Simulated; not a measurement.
## CsZnH3 (model cell, started as cubic perovskite with Zn in the octahedra), mode at q = (-0.5, -0.5, -0.5) of 1092.8i cm⁻¹, pattern of space group no. 140: energy from the parent against largest atomic shift, fitted and tested on a withheld row

System: CsZnH3 (model cell, started as cubic perovskite with Zn in the octahedra), mode at q = (-0.5, -0.5, -0.5) of 1092.8i cm⁻¹, pattern of space group no. 140, 2 Cs, 2 Zn and 6 H in the cell. Cell as run: a = 5.785, b = 5.785, c = 5.785 Å, angles 90.0, 60.0, 60.0°, 10 atoms. From the study “CsZnH3 (model cell, started as cubic perovskite with Zn in the octahedra): a soft mode frozen in”.

Method: DFT r2SCAN, scalar-relativistic, plane waves, PAW; PAW set soft_1. Settings shared by all rows: cutoff 500 eV. Of the 4 patterns followed to their end from this parent, this one ends 0.635 meV/atom above the lowest, P4/mbm. Another end point lies within 1 meV/atom; how such a difference moves with mesh and cutoff was not tested. Each path keeps the symmetry of its pattern, so a lower phase may lie along a pattern not tried. The q mesh stands for a supercell only 8.2 Å across, so branches between the solved wavevectors are rough. Spin-orbit coupling is left out, which can matter for the heavy elements here. A phonon run warned that its eigensolver left some bands unconverged in a pass. The starting cell was built on a prototype and not taken from a measurement, so the phase need not exist.

The table, with one value held back:

| largest atomic shift (Å) | energy from the parent (meV/atom) |
| --- | --- |
| 0 | 0.00 |
| 0.04 | -1.47 |
| 0.08 | -5.65 |
| 0.14 | -15.92 |
| 0.22 | -33.70 |
| 0.32 | -55.05 |
| 0.45 | ? |
| 0.6 | -2.19 |

What energy from the parent should the row at largest atomic shift = 0.45 Å hold? Fit a suitable law to the other rows.

**Law.** Measured from the parent, where it is zero, the energy is expanded in even powers of the amplitude, as for a mode whose two signs are alike. In symbols, E = c2 u² + c4 u⁴ + c6 u⁶, with energy from the parent in meV/atom.

**Fit.** Least squares on 6 rows gives c2 = -865.445, c4 = 3533.15 and c6 = -3183.44.

```
largest atomic shift (Å)  computed      fit  computed − fit
                    0.04     -1.47   -1.376          -0.094
                    0.08     -5.65   -5.395          -0.255
                    0.14    -15.92  -15.629          -0.291
                    0.22    -33.70  -33.972           0.272
                    0.32    -55.05  -54.992          -0.058
                     0.6     -2.19   -2.191           0.001
```

The quadratic term is negative, so the parent is unstable along this mode; the fit's minimum lies at u = 0.394 Å, 61.1 meV/atom down.

**Prediction.** At largest atomic shift = 0.45 Å the law predicts -56.806 meV/atom. The computed value is -63.78 meV/atom, 6.974 below the prediction (12.3 % of it). The row lies between fitted rows, so this is an interpolation. The miss is 35 times the rms residual of the fit, 0.198.

So the prediction fails: the law follows the fitted rows but not this one.

Wall times in the study that this comes from, which may hold more runs than are used here (r2SCAN, CsZnH3, cutoff 500 eV), all on 4 threads of Arm Neoverse V1, shared host:

| run | atoms | charge | k-mesh | q-mesh | runs | wall time |
| --- | --- | --- | --- | --- | --- | --- |
| SCF | 5 | 0 | 4×4×4 | – | 1 | 1.8 s |
| cell relaxation | 5 | 0 | 10×10×10 | – | 1 | 11 s |
| cell relaxation | 5 | 0 | 12×12×12 | – | 1 | 9.3 s |
| DFPT phonons | 5 | 0 | 12×12×12 | – | 1 | 4.1 min |
| DFPT phonons | 5 | 0 | 12×12×12 | 2×2×2 | 1 | 17 min |
| SCF | 10 | 0 | 10×6×6 | – | 9 | 6.6 to 17 s each |
| cell relaxation | 10 | 0 | 10×6×6 | – | 1 | 2.1 min |
| cell relaxation | 10 | 0 | 4×4×6 | – | 1 | 15 s |
| DFPT phonons | 10 | 0 | 4×4×6 | – | 1 | 7.1 min |
| SCF | 10 | 0 | 10×10×10 | – | 16 | 10 to 26 s each |
| SCF | 10 | -1 | 10×10×10 | – | 1 | 24 s |
| cell relaxation | 10 | 0 | 10×10×10 | – | 1 | 3.1 min |
| cell relaxation | 10 | 0 | 6×6×6 | – | 1 | 16 s |
| DFPT phonons | 10 | 0 | 6×6×6 | – | 1 | 19 min |

[Logs are printed without paths, hosts, clocks, repeated set-up lines and the standing remarks that a program may print on its own settings, such as how far it seeks lower states.]

[Hosts, paths, dates, database ids (printed as entryN), source tags and the programs' standing remarks are cut or masked in the printed files.]
